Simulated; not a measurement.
An input for the program (GaS/GaS (GaSe type bilayer)):

```yaml
crystal:
  lattice:
    - [3.5934401133, 0.0, 0.0]
    - [-1.7967200567, 3.1120104251, 0.0]
    - [0.0, 0.0, 47.9]
  atoms:
    - { symbol: Ga, position: [0.3333333333, 0.6666666667, 0.4452408482] }
    - { symbol: Ga, position: [0.3333333333, 0.6666666667, 0.3941073508] }
    - { symbol: S, position: [0.6666666667, 0.3333333333, 0.4679390523] }
    - { symbol: S, position: [0.6666666667, 0.3333333333, 0.3713227471] }
    - { symbol: Ga, position: [0.0, 0.0, 0.6058921626] }
    - { symbol: Ga, position: [0.0, 0.0, 0.5547562078] }
    - { symbol: S, position: [0.3333333333, 0.6666666667, 0.6286772529] }
    - { symbol: S, position: [0.3333333333, 0.6666666667, 0.5320696452] }
  periodic: [true, true, false]
kpoints:
  mp_grid: { grid: [6, 6, 1] }
hamiltonian:
  xc: pbe
  pseudopotentials: { kind: paw, paw: { folder: soft_1 } }
scf:
  occupations: { method: fixed }
  convergence: { dr2_threshold: 1.0e-10 }
gw:
  n_empty_bands: 496
  ecut_chi: 55.0
  qp_bands: [v2, c2]
  qp_kpoints: band_edges
  screening: { model: contour_deformation }
```

```sh
dft run input.yaml --threads 4 --pin off --max-ram 17510MiB --backend cpu --events-out ev --progress --plain --runs-dir out
```

**Question.** Estimate wall time and host memory on 4 threads of Arm Neoverse N1, shared host.

It took 19 min; on shared hardware allow 9.4 min to 37 min. Peak host memory was 6.9 GiB. The sizes that set the cost: 10277 plane waves a state, 7 irreducible k points, 534 bands summed, 489 plane waves in the screening and 15 SCF cycles.

The screening grows as filled bands × empty bands × pairs of k points, times the square of the screening basis for the matrix.

[Paths, hosts, dates, memory and timing lines, banners, echoed tables and standing remarks are left out of the program output.]

[Logs are printed without paths, hosts, clocks, repeated set-up lines and the standing remarks that a program may print on its own settings, such as how far it seeks lower states.]

[Runs of the session that timed out or met a known fault of the program may be left out.]

[Cells called generated may have been cut or substituted from an entry of the Crystallography Open Database or the Materials Project.]

[Hosts, paths, dates, database ids (printed as entryN), source tags and the programs' standing remarks are cut or masked in the printed files.]
